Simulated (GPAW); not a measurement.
Computed results, one entry a study.

## Ballistic transport through a Fe chain with CO on top of one atom, from relaxation to T(E)

The cell holds 15 atoms: 13 Fe, 1 C and 1 O. Cell: a = 9.000 Å, b = 9.000 Å, c = 29.380 Å, α = 90.0°, β = 90.0°, γ = 90.0°. Regions: left lead, 6 atoms (6 Fe); channel, 3 atoms (1 Fe, 1 C and 1 O); right lead, 6 atoms (6 Fe). Vacuum lies along a and b. The structure is stacked along c, and the current runs across the ab planes.

| Property | Result |
| --- | --- |
| method | GPAW LCAO, PAW setups; Landauer transmission from Green's functions with principal layers (ASE), zero bias (and 2 further levels or steps) |
| program | GPAW 26.7.0 |
| settings of one run | DZP basis, PBE, grid spacing 0.18 Å, smearing width 0.1 eV, energies (-2, 2, 0.025) eV, broadening 0.0001 eV, 1×1×3 SCF mesh, 17 k-points along the leads, period 6.78 Å, temperature 300 K, bias (0.1, 0.2, 0.5, 1, 1.5, 2) V, collinear spin, starting moments on Fe, summing to 39 μB |
| cost | 6 runs, 75 min in all on 1 thread of Arm Neoverse V1, shared host (the runs of this entry) |
| notes | The leads kept an estimated spacing and the cell its length, so the junction may be under some tension or compression. The geometry comes from the orbital basis, which tends to overbind, and kept the symmetry of the start, so a structure of lower symmetry may lie lower. The currents use the zero-bias T(E) throughout, which holds only while the bias is small against the distance to the nearest feature. One magnetic start was tried; another order may lie lower. Within about eight thermal energies of the Fermi level ln T(E) bends sharply from one computed energy to the next, or the lead’s channel count changes, so the thermal averages, above all the thermopower, rest on an interpolation that may be rough. |
| conductance | 1.38 G₀ |
| transmission at the Fermi level, mean of the spins | 1.30 |

In the dzp basis the junction conducts 1.38 G₀ at 300 K, with T = 1.30 as the mean of the two spins at the Fermi level; the szp basis reaches that conductance within 10 %. Relaxation moved atoms by up to 0.46 Å and took the conductance from 2.19 to 1.38 G₀, as a ratio a larger change than the step from dzp to the minimal basis.

[Hosts, paths, dates, database ids (printed as entryN), source tags and the programs' standing remarks are cut or masked in the printed files.]
